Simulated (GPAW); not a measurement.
## Cl/Mo(100): dipole along the normal against field, fitted and tested on a withheld row

System: Cl/Mo(100), 5 Mo and 1 Cl in the cell. Cell as run: a = 3.150, b = 3.150, c = 25.805 Å, angles 90.0, 90.0, 90.0°, 6 atoms. From the study “Screening of a field by Cl/Mo(100)”.

Method: GPAW, PAW setups; slab in vacuum, relaxation; induced dipole against applied field (GPAW 26.7.0). Settings shared by all rows: cutoff 400 eV. The in-plane lattice was kept as typed, which isn't the functional's own and leaves some strain; spin-orbit coupling and temperature are left out.

Computed values, one withheld:

| field (V/Å) | dipole along the normal (e·Å) |
| --- | --- |
| -0.2 | -0.1939 |
| -0.1 | ? |
| -0.05 | -0.1040 |
| 0 | -0.0739 |
| 0.05 | -0.0438 |
| 0.1 | -0.0137 |
| 0.2 | 0.0468 |
| 0.3 | 0.1075 |

What dipole along the normal should the row at field = -0.1 V/Å hold? Fit a suitable law to the other rows.

**Law.** In a weak field the induced dipole is proportional to the field, so the points should lie on a straight line whose intercept is the permanent dipole. In symbols, p = c0 + c1 F, with dipole along the normal in e·Å.

**Fit.** Least squares on 7 rows: the means are 0.0571429 for F and -0.0392857 for the value; the sums about the means are Sxx = 0.162143 and Sxy = 0.0977443. So c1 = Sxy/Sxx = 0.602828 and c0 = -0.0392857 − c1 × 0.0571429 = -0.073733.

| field (V/Å) | computed | fit | computed − fit |
| --- | --- | --- | --- |
| -0.2 | -0.1939 | -0.19430 | 0.00040 |
| -0.05 | -0.1040 | -0.10387 | -0.00013 |
| 0 | -0.0739 | -0.07373 | -0.00017 |
| 0.05 | -0.0438 | -0.04359 | -0.00021 |
| 0.1 | -0.0137 | -0.01345 | -0.00025 |
| 0.2 | 0.0468 | 0.04683 | -0.00003 |
| 0.3 | 0.1075 | 0.10712 | 0.00038 |

The slope, 0.603 e Å²/V, is the response of the cell; times 14.40 eV Å it is a polarisability volume α of 8.68 Å³. Over the cell's area of 9.922 Å², 4πα/A = 11 Å, which in a slab model is d (1 − 1/ε).

**Prediction.** At field = -0.1 V/Å the law predicts -0.13402 e·Å. The computed value is -0.1340 e·Å, within one unit of its last digit of the prediction. The row lies between fitted rows, so this is an interpolation. The miss is of the size of the rounding of the printed values.

Measured cost of this study's runs, whether or not they are used above (GPAW, whole script, PBE, Mo5Cl, 6 atoms, k-mesh 10×10, cutoff 400 eV): 8 runs, 3 to 6.8 min each, on 1 thread of Arm Neoverse V2, shared host.

[Hosts, paths, dates, database ids (printed as entryN), source tags and the programs' standing remarks are cut or masked in the printed files.]
